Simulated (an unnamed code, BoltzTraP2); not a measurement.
## Carriers in KScSe2 (invented, CuAu-ordered zincblende type)

Wanted: the gap, valleys, effective masses and constant-relaxation-time transport of KScSe2 (invented, CuAu-ordered zincblende type).

Method: DFT PBE, scalar-relativistic, plane waves, PAW, in the unnamed code.

This is a report of a sequence of runs, with most program output left out.

## (1) The starting structure

It takes space group P-4m2 (No. 115, tetragonal). The conventional cell has a = 4.989 Å, b = 4.989 Å, c = 7.055 Å, α = 90.00°, β = 90.00°, γ = 90.00°. Nearest to K lie 4 Se at 3.05 Å. Nearest to Sc lie 4 Se at 3.05 Å. Se has 2 K at 3.05 Å and 2 Sc at 3.05 Å nearest. Farther neighbours and most contacts between anions are not listed.

## (2) A first look on a coarse mesh

A cheap first run: it tells metal from semiconductor and sets the mesh and the occupations of what follows.

The input, input.yaml:

```yaml
crystal:
  lattice:
    - [4.98879, 0.0, 0.0]
    - [0.0, 4.98879, 0.0]
    - [0.0, 0.0, 7.05522]
  atoms:
    - { symbol: K, position: [0.0, 0.0, 0.0] }
    - { symbol: Sc, position: [0.5, 0.5, 0.5] }
    - { symbol: Se, position: [0.0, 0.5, 0.25] }
    - { symbol: Se, position: [0.5, 0.0, 0.75] }
kpoints:
  mp_grid: { grid: [4, 4, 4] }
hamiltonian:
  xc: pbe
scf:
  occupations: { method: gaussian, width: 0.1 }
output:
  forces: true
  stress: true
  eigenvalues: true
```

Launch:

```console
$ dft run input.yaml --threads 2 --pin off --max-ram 5120MiB --backend cpu --events-out ev --progress --plain --runs-dir out
```

Run time: 6.3 s. Hardware: 2 threads of Arm Neoverse V1, shared host; peak memory 0.41 GiB; 12 s of CPU time.

A gap read on the k-mesh alone can miss the band edges.

Numbers from this step:

```
free energy                         : -14615.2530 eV
pressure                            : -4.813 GPa
energy per atom                     : -3653.8133 eV
volume per atom                     : 43.90 Å³
VBM k                               : -0.5, -0.5, 0
CBM k                               : 0.25, 0.25, 0
gap on the ground-state mesh        : 1.460 eV
direct gap on the ground-state mesh : 1.537 eV
```

Force by atom:

```
atom  x (eV/Å)  y (eV/Å)  z (eV/Å)  size
  K1      0.00      0.00      0.00  0.00
 Sc2      0.00      0.00      0.00  0.00
 Se3      0.00      0.00      2.25  2.25
 Se4      0.00      0.00     -2.25  2.25
```

The cell starts stretched (-4.8 GPa), and the mesh shows a gap of 1.46 eV.

## (3) Rough relaxation

The start is far from rest, so a rough relaxation on the coarse mesh comes first.

Edit input.yaml of step 2 so:

```diff
@@ -20 +20,6 @@
   eigenvalues: true
+relax:
+  adjacent_minimum: "off"
+  f_tol: 0.05
+  max_steps: 80
+  cell: { stress_tol: 0.5 }
```

Elapsed: 53 s, on 2 threads; peak memory 0.44 GiB; 1.7 min of CPU time.

The steps of the relaxation:

```
step  energy less that of the first step (eV)  largest force component (eV/Å)  pressure (GPa)  volume (Å³)
   1                                   0.0000                          2.2517           -4.81       175.59
   2                                  -0.9893                          1.6062           -4.48       167.64
   3                                  -1.7641                          0.7635           -2.96       156.51
   4                                  -2.0241                          0.5071            0.97       142.53
   5                                  -2.0741                          0.0802           -0.18       145.01
   6                                  -2.1116                          0.0624           -0.32       144.53
   7                                  -2.1477                          0.1367           -0.19       142.22
   8                                  -2.1510                          0.0034            0.06       141.82
  9*                                  -2.1501                          0.0036            0.06       141.82
```

Relaxation steps marked * repeat the geometry before them on a plane-wave basis chosen anew for their cell, so energy and pressure can jump there.

Forces are held to the 8 operations that the run works with; a distortion that breaks them can't arise in this run.

```
     cell as run  before  after   change
           a (Å)   4.989  4.313  -13.5 %
           b (Å)   4.989  4.313  -13.5 %
           c (Å)   7.055  7.624   +8.1 %
volume (Å³/atom)   43.90  35.45  -19.2 %
```

The atoms that moved most (Å, as changes of fractional coordinates times the final cell):

```
atom     dx     dy      dz  length
 Se4  0.000  0.000  -0.470   0.470
 Se3  0.000  0.000   0.470   0.470
```

Final coordinates:

```cif
data_structure
_symmetry_space_group_name_H-M 'P 1'
_symmetry_Int_Tables_number 1
_cell_length_a 4.3129
_cell_length_b 4.3129
_cell_length_c 7.6240
_cell_angle_alpha 90.000
_cell_angle_beta 90.000
_cell_angle_gamma 90.000
_cell_volume 141.82
loop_
_atom_site_label
_atom_site_type_symbol
_atom_site_fract_x
_atom_site_fract_y
_atom_site_fract_z
_atom_site_occupancy
K1 K 0.00000 0.00000 0.00000 1
Sc2 Sc 0.50000 0.50000 0.50000 1
Se3 Se 0.00000 0.50000 0.31164 1
Se4 Se 0.50000 0.00000 0.68836 1
```

Numbers from this step:

| Property | Result |
| --- | --- |
| free energy | -14617.4032 eV |
| pressure | 0.05917 GPa |
| energy per atom | -3654.3508 eV |
| volume per atom | 35.45 Å³ |
| VBM k | 0, 0, 0 |
| CBM k | -0.5, -0.5, -0.5 |
| gap on the ground-state mesh | 2.289 eV |
| direct gap on the ground-state mesh | 2.511 eV |

The relaxation ends with a largest force component of 0.0036 eV/Å and a pressure of 0.06 GPa.

## (4) Relaxing the structure

Band edges move by tens of meV for each per cent of volume, so cell and ions are relaxed before anything is read from the bands.

The input, input.yaml:

```yaml
crystal:
  lattice:
    - [4.3129399578, 0.0, 0.0]
    - [0.0, 4.3129399578, 0.0]
    - [0.0, 0.0, 7.6240106655]
  atoms:
    - { symbol: K, position: [0.0, 0.0, 0.0] }
    - { symbol: Sc, position: [0.5, 0.5, 0.5] }
    - { symbol: Se, position: [0.0, 0.5, 0.3116400235] }
    - { symbol: Se, position: [0.5, 0.0, 0.6883599765] }
kpoints:
  mp_grid: { grid: [6, 6, 4] }
hamiltonian:
  xc: pbe
scf:
  occupations: { method: gaussian, width: 0.02 }
output:
  forces: true
  stress: true
  eigenvalues: true
  write_density: true
  write_potential: true
  elf: true
  volumetric_format: npy
relax:
  adjacent_minimum: "off"
  f_tol: 0.005
  max_steps: 80
  cell: { stress_tol: 0.05 }
```

Wall time 31 s (2 threads); peak memory 0.45 GiB.

Step by step:

```
step  energy less that of the first step (eV)  largest force component (eV/Å)  pressure (GPa)  volume (Å³)
   1                                   0.0000                          0.0025            0.05       141.82
   2                                   0.0000                          0.0071            0.00       142.01
   3                                  -0.0001                          0.0029           -0.01       142.10
  4*                                  -0.0001                          0.0029           -0.01       142.10
```

Relaxation steps marked * repeat the geometry before them on a plane-wave basis chosen anew for their cell, so energy and pressure can jump there.

The run keeps the 8 symmetry operations that it works with, so distortions that break them were not tested.

```
conventional cell, symmetrised  before  after  change
                         a (Å)   4.313  4.313  -0.0 %
                         b (Å)   4.313  4.313  -0.0 %
                         c (Å)   7.624  7.639  +0.2 %
              volume (Å³/atom)   35.45  35.52  +0.2 %
```

The relaxed structure:

```cif
data_structure
_symmetry_space_group_name_H-M 'P 1'
_symmetry_Int_Tables_number 1
_cell_length_a 4.3128
_cell_length_b 4.3128
_cell_length_c 7.6395
_cell_angle_alpha 90.000
_cell_angle_beta 90.000
_cell_angle_gamma 90.000
_cell_volume 142.10
loop_
_atom_site_label
_atom_site_type_symbol
_atom_site_fract_x
_atom_site_fract_y
_atom_site_fract_z
_atom_site_occupancy
K1 K 0.00000 0.00000 0.00000 1
Sc2 Sc 0.50000 0.50000 0.50000 1
Se3 Se 0.00000 0.50000 0.31177 1
Se4 Se 0.50000 0.00000 0.68823 1
```

This step gave:

```yaml
free_energy: -14617.4055 eV
pressure: -0.006133 GPa
energy_per_atom: -3654.3514 eV
volume_per_atom: 35.52 Å³
gap_on_the_ground_state_mesh: 2.286 eV
direct_gap_on_the_ground_state_mesh: 2.513 eV
```

Electrostatic potential energy in the ac plane at fractional y = 0.500, with atoms of Sc and Se within 0.2 Å of it. With pseudopotentials it is smooth inside the atoms' cores, unlike the true potential.

Ten even steps from '0' (-38 eV) to '9' (8 eV), each cell a mean:
```
99999999999999
99999999999999
99999999999999
99999999999999
99999999999999
99999999999999
99999999999999
99999988899999
99998766788999
99987532468999
99986200047899
99985000026899
89985100036899
56787411257876
65578755678755
76578888888657
87579999998557
76579999999656
55799999999865
78999999999988
99999999999999
99999999999999
99999999999999
99999999999999
```
Columns run along a (4.3 Å; values clipped at the 3rd and 97th percentile), rows up along c (7.6 Å). Atoms in or near the plane, at fractional coordinates: Sc at (0.50, 0.50), Se at (0.00, 0.31).

Valence density in the ac plane at fractional y = 0.500, with atoms of Sc and Se within 0.2 Å of it. It is the smooth field of the valence electrons, not physical close to the nuclei.

Values in e/Å³, 24 rows by 14 columns, each cell a mean:
```
 0  0  0  0  0  0  0  0  0  0  0  0  0  0
 0  0  0  0  0  0  0  0  0  0  0  0  0  0
 0  0  0  0  0  0  0  0  0  0  0  0  0  0
 0  0  0  0  0  0  0  0  0  0  0  0  0  0
 0  0  0  0  0  0  0  0  0  0  0  0  0  0
 0  0  0  0  0  0  0  0  0  0  0  0  0  0
 0  0  0  0  0  0  0  0  0  0  0  0  0  0
 0  0  0  0  0  0  0  0  0  0  0  0  0  0
 0  0  0  0  0  0  0  0  0  0  0  0  0  0
 0  0  0  0  0  1  2  2  1  0  0  0  0  0
 0  0  0  0  0  2  5  6  4  1  0  0  0  0
 0  0  0  0  1  4  7  7  6  2  0  0  0  0
 0  0  0  0  1  3  6  7  5  2  0  0  0  0
 1  1  1  0  0  1  3  3  2  1  0  0  1  1
 6  3  1  1  0  0  1  1  1  0  0  1  1  4
24 10  2  1  0  0  0  0  0  0  0  1  4 15
34 14  2  1  0  0  0  0  0  0  0  1  5 21
12  5  1  0  0  0  0  0  0  0  0  1  2  8
 2  1  1  0  0  0  0  0  0  0  0  0  1  1
 0  0  0  0  0  0  0  0  0  0  0  0  0  0
 0  0  0  0  0  0  0  0  0  0  0  0  0  0
 0  0  0  0  0  0  0  0  0  0  0  0  0  0
 0  0  0  0  0  0  0  0  0  0  0  0  0  0
 0  0  0  0  0  0  0  0  0  0  0  0  0  0
```
Columns run along a (4.3 Å), rows up along c (7.6 Å). Atoms in or near the plane, at fractional coordinates: Sc at (0.50, 0.50), Se at (0.00, 0.31).

ELF in the ac plane at fractional y = 0.500, with atoms of Sc and Se within 0.2 Å of it. It is the smooth field of the valence electrons, not physical close to the nuclei.

Values, 24 rows by 14 columns, each cell a mean:
```
0.01 0.01 0.01 0.00 0.00 0.00 0.00 0.01 0.00 0.00 0.00 0.01 0.01 0.01
0.00 0.00 0.00 0.00 0.01 0.01 0.01 0.01 0.01 0.01 0.00 0.00 0.00 0.00
0.00 0.00 0.00 0.01 0.01 0.01 0.02 0.02 0.02 0.01 0.01 0.01 0.00 0.00
0.00 0.01 0.01 0.02 0.02 0.03 0.03 0.03 0.03 0.03 0.02 0.01 0.01 0.00
0.01 0.01 0.02 0.03 0.03 0.04 0.04 0.04 0.04 0.04 0.03 0.02 0.01 0.01
0.01 0.01 0.02 0.03 0.04 0.05 0.05 0.06 0.05 0.05 0.04 0.03 0.02 0.01
0.01 0.02 0.03 0.04 0.04 0.05 0.05 0.05 0.05 0.05 0.04 0.03 0.02 0.01
0.02 0.02 0.02 0.03 0.03 0.03 0.03 0.03 0.03 0.03 0.03 0.03 0.02 0.02
0.04 0.03 0.02 0.02 0.03 0.09 0.16 0.19 0.14 0.06 0.02 0.02 0.03 0.04
0.15 0.10 0.04 0.03 0.13 0.47 0.62 0.64 0.60 0.34 0.07 0.02 0.06 0.12
0.40 0.31 0.11 0.06 0.36 0.76 0.68 0.56 0.73 0.67 0.20 0.05 0.19 0.36
0.66 0.61 0.34 0.13 0.42 0.71 0.37 0.12 0.53 0.69 0.26 0.15 0.47 0.64
0.76 0.75 0.61 0.26 0.33 0.67 0.51 0.33 0.59 0.59 0.23 0.37 0.70 0.76
0.77 0.79 0.78 0.53 0.24 0.48 0.68 0.71 0.64 0.35 0.30 0.66 0.79 0.78
0.59 0.70 0.80 0.73 0.40 0.19 0.29 0.35 0.25 0.21 0.54 0.79 0.77 0.66
0.23 0.47 0.76 0.79 0.64 0.23 0.06 0.05 0.09 0.39 0.72 0.80 0.67 0.36
0.15 0.39 0.73 0.79 0.73 0.43 0.11 0.05 0.19 0.58 0.76 0.79 0.63 0.28
0.47 0.62 0.77 0.77 0.71 0.45 0.15 0.07 0.23 0.58 0.74 0.78 0.73 0.56
0.78 0.80 0.79 0.75 0.65 0.37 0.12 0.06 0.19 0.50 0.69 0.77 0.80 0.79
0.82 0.81 0.78 0.70 0.54 0.27 0.08 0.04 0.13 0.38 0.61 0.73 0.79 0.82
0.79 0.77 0.71 0.59 0.41 0.18 0.05 0.03 0.08 0.26 0.48 0.64 0.73 0.78
0.61 0.58 0.50 0.39 0.23 0.08 0.02 0.01 0.04 0.13 0.29 0.43 0.54 0.59
0.27 0.25 0.21 0.14 0.07 0.03 0.01 0.01 0.01 0.04 0.10 0.17 0.23 0.26
0.05 0.05 0.04 0.03 0.01 0.01 0.00 0.00 0.00 0.01 0.02 0.03 0.05 0.05
```
Columns run along a (4.3 Å), rows up along c (7.6 Å). Atoms in or near the plane, at fractional coordinates: Sc at (0.50, 0.50), Se at (0.00, 0.31).

## (5) Tighter thresholds

The runs that follow take small differences, which need a base closer to rest than an ordinary relaxation gives.

The input, input.yaml:

```yaml
crystal:
  lattice:
    - [4.312786592, 0.0, 0.0]
    - [0.0, 4.312786592, 0.0]
    - [0.0, 0.0, 7.6394828044]
  atoms:
    - { symbol: K, position: [0.0, 0.0, 0.0] }
    - { symbol: Sc, position: [0.5, 0.5, 0.5] }
    - { symbol: Se, position: [0.0, 0.5, 0.3117706232] }
    - { symbol: Se, position: [0.5, 0.0, 0.6882293768] }
kpoints:
  mp_grid: { grid: [6, 6, 4] }
hamiltonian:
  xc: pbe
scf:
  occupations: { method: fixed }
output:
  forces: true
  stress: true
  eigenvalues: true
relax:
  adjacent_minimum: "off"
  f_tol: 0.001
  max_steps: 60
  cell: { stress_tol: 0.01 }
```

It took 23 s on 2 threads; peak memory 0.44 GiB; 45 s of CPU time.

Little changed from the start: no atom moved by 0.005 Å and no cell edge by 0.1 %.

This step gave:

```yaml
pressure: -0.004959 GPa
volume_per_atom: 35.51 Å³
gap_on_the_ground_state_mesh: 2.285 eV
direct_gap_on_the_ground_state_mesh: 2.514 eV
```

## (6) Bands over the whole zone

Transport needs the bands over the whole zone. They are solved at fixed density on 14×14×8 points, with empty bands.

The input, input.yaml:

```yaml
crystal:
  lattice:
    - [4.3119957355, 0.0, 0.0]
    - [0.0, 4.3119957355, 0.0]
    - [0.0, 0.0, 7.6402128546]
  atoms:
    - { symbol: K, position: [0.0, 0.0, 0.0] }
    - { symbol: Sc, position: [0.5, 0.5, 0.5] }
    - { symbol: Se, position: [0.0, 0.5, 0.3116785084] }
    - { symbol: Se, position: [0.5, 0.0, 0.6883214916] }
kpoints:
  mp_grid: { grid: [6, 6, 4] }
  band_path:
    path:
      - [[0.0, 0.0, 0.0], [0.0, 0.5, 0.0], [0.5, 0.5, 0.0], [0.0, 0.0, 0.0], [0.0, 0.0, 0.5], [0.0, 0.5, 0.5], [0.5, 0.5, 0.5], [0.0, 0.0, 0.5]]
      - [[0.0, 0.5, 0.0], [0.0, 0.5, 0.5]]
      - [[0.5, 0.5, 0.0], [0.5, 0.5, 0.5]]
    npoints: 8
hamiltonian:
  xc: pbe
scf:
  occupations: { method: gaussian, width: 0.01 }
  n_extra_bands: 10
output:
  eigenvalues: true
  boltztrap: { nscf_kmesh: [14, 14, 8] }
checkpoint:
  read: start.run
  write: ck
  compress: false
  write_wavefunctions: false
  write_every: 100000
```

Elapsed: 53 s, on 2 threads; peak memory 0.67 GiB; 1.7 min of CPU time.

Numbers from this step:

```yaml
gap_on_the_ground_state_mesh: 2.286 eV
```

Electronic bands along the path, in eV, zero at the Fermi level of the run; v1 is the highest filled band, c1 the lowest empty one:

```
    point     v4     v3     v2     v1    c1    c2    c3    c4
        Γ  -2.40  -2.31  -1.14  -1.14  1.59  1.70  1.75  2.35
  halfway  -2.34  -2.30  -1.75  -1.17  1.54  1.90  2.14  2.73
        X  -2.46  -2.29  -1.90  -1.20  1.58  2.16  2.21  2.37
  halfway  -2.49  -2.19  -1.91  -1.37  1.45  1.53  1.84  2.36
        M  -2.52  -1.87  -1.87  -1.37  1.15  1.15  1.76  2.10
  halfway  -2.53  -2.14  -2.10  -1.32  1.39  1.81  1.96  2.70
        Γ  -2.40  -2.31  -1.14  -1.14  1.59  1.70  1.75  2.35
  halfway  -2.40  -2.40  -1.15  -1.15  1.53  1.76  1.85  2.68
        Z  -2.39  -2.39  -1.16  -1.16  1.50  1.76  2.00  3.23
  halfway  -2.48  -2.34  -1.61  -1.18  1.52  1.91  2.40  2.60
        R  -2.42  -2.29  -1.63  -1.21  1.60  2.20  2.21  2.52
  halfway  -2.54  -2.17  -1.86  -1.47  1.47  1.54  1.80  2.50
        A  -2.62  -1.86  -1.86  -1.66  1.14  1.14  1.80  1.88
  halfway  -2.52  -2.27  -1.90  -1.40  1.43  1.85  2.00  2.70
        Z  -2.39  -2.39  -1.16  -1.16  1.50  1.76  2.00  3.23
jump to X  -2.46  -2.29  -1.90  -1.20  1.58  2.16  2.21  2.37
  halfway  -2.44  -2.29  -1.75  -1.20  1.59  2.18  2.21  2.43
        R  -2.42  -2.29  -1.63  -1.21  1.60  2.20  2.21  2.52
jump to M  -2.52  -1.87  -1.87  -1.37  1.15  1.15  1.76  2.10
  halfway  -2.57  -1.86  -1.86  -1.51  1.14  1.14  1.77  1.99
        A  -2.62  -1.86  -1.86  -1.66  1.14  1.14  1.80  1.88
```

On this path the gap is indirect, 2.29 eV, with the valence top at Γ and the conduction bottom at A. The least direct gap is 2.51 eV.

## (7) Curvature at the band edges

Central differences along 13 directions give the curvature at each extremum. Two step lengths are used, which the caption names.

input.yaml, the sections that differ from step 6:

```yaml
kpoints:
  mp_grid: { grid: [6, 6, 4] }
output:
  eigenvalues: true
  eigenstates:
    kpoints:
      - [-0.5, -0.5, -0.5]
      - [-0.494509797, -0.5, -0.5]
      - [-0.5, -0.494509797, -0.5]
      - [-0.5, -0.5, -0.490272179]
      - [-0.49611784, -0.49611784, -0.5]
      - [-0.49611784, -0.50388216, -0.5]
      - [-0.49611784, -0.5, -0.493121392]
      - [-0.49611784, -0.5, -0.506878608]
      [... 204 more points cut here ...]
# crystal, hamiltonian, scf, checkpoint: as in step 6
```

Wall time 55 s (2 threads); peak memory 0.73 GiB.

This step gave:

| Property | Result |
| --- | --- |
| gap | 2.285 eV |
| least direct gap at the extrema | 2.514 eV |

Principal masses from central differences at 0.008 and 0.03 1/Å; none where several bands meet, where no mass tensor could be fitted or where the gap at the point is too small for a parabola. Band extrema:

```
      band  point    k1    k2    k3  valleys in the zone  degeneracy  E - E_VBM (eV)  direct gap there (eV)  m1 (m_e)  m2 (m_e)  m3 (m_e)  DOS mass of one valley (m_e)  conductivity mass (m_e)  non-parabolicity (1/eV)
conduction      A  -0.5  -0.5  -0.5                    1           2           2.285                  2.798         -         -         -                             -                        -                        -
conduction      Z     0     0  -0.5                    1           1            2.64                  2.655      3.25      3.25       4.9                          3.73                     3.66                        -
   valence      Γ     0     0     0                    1           2               0                  2.728         -         -         -                             -                        -                        -
   valence      M  -0.5  -0.5     0                    1           1         -0.2267                  2.514     0.977      25.5      25.5                           8.6                     2.72                        -
```

Cartesian directions of the cell. Directional masses, by row:

```
      band  point  branch from the edge  offset from the edge (eV)  m along 100 (m_e)  m along 010 (m_e)  m along 001 (m_e)  m along 110 (m_e)  m along 101 (m_e)  m along 011 (m_e)  m along 111 (m_e)
conduction      A                     1                          0               4.39               4.39                  -               2.47               8.71               8.71               3.69
conduction      A                     2                          0               1.06               1.06                  -               1.32                2.1                2.1               1.97
conduction      Z                     1                          0               3.26               3.26               4.92               3.25               3.91               3.91               3.66
   valence      Γ                     1                          0               15.2               15.2               18.7               3.21               16.8               16.8               4.43
   valence      Γ                     2                          0              0.491              0.491               18.7              0.559               0.96               0.96              0.828
   valence      M                     1                          0                 25                 25              0.976               25.5               1.88               1.88               2.73
```

Band alignment, in eV, zero at the valence-band maximum:

```
              energy (eV)
conduction A         2.29
conduction A         2.29
conduction Z         2.64
   valence Γ         0.00
   valence Γ         0.00
   valence M        -0.23
```

The refined gap is 2.285 eV, within a few meV of the value on the ground-state mesh.

(Continued in part 2 of 3.)

[Launcher and loader lines and one remark on files are left out of these logs.]

[Logs are printed without paths, hosts, clocks, repeated set-up lines and the standing remarks that a program may print on its own settings, such as how far it seeks lower states.]

[Hosts, paths, dates, database ids (printed as entryN), source tags and the programs' standing remarks are cut or masked in the printed files.]
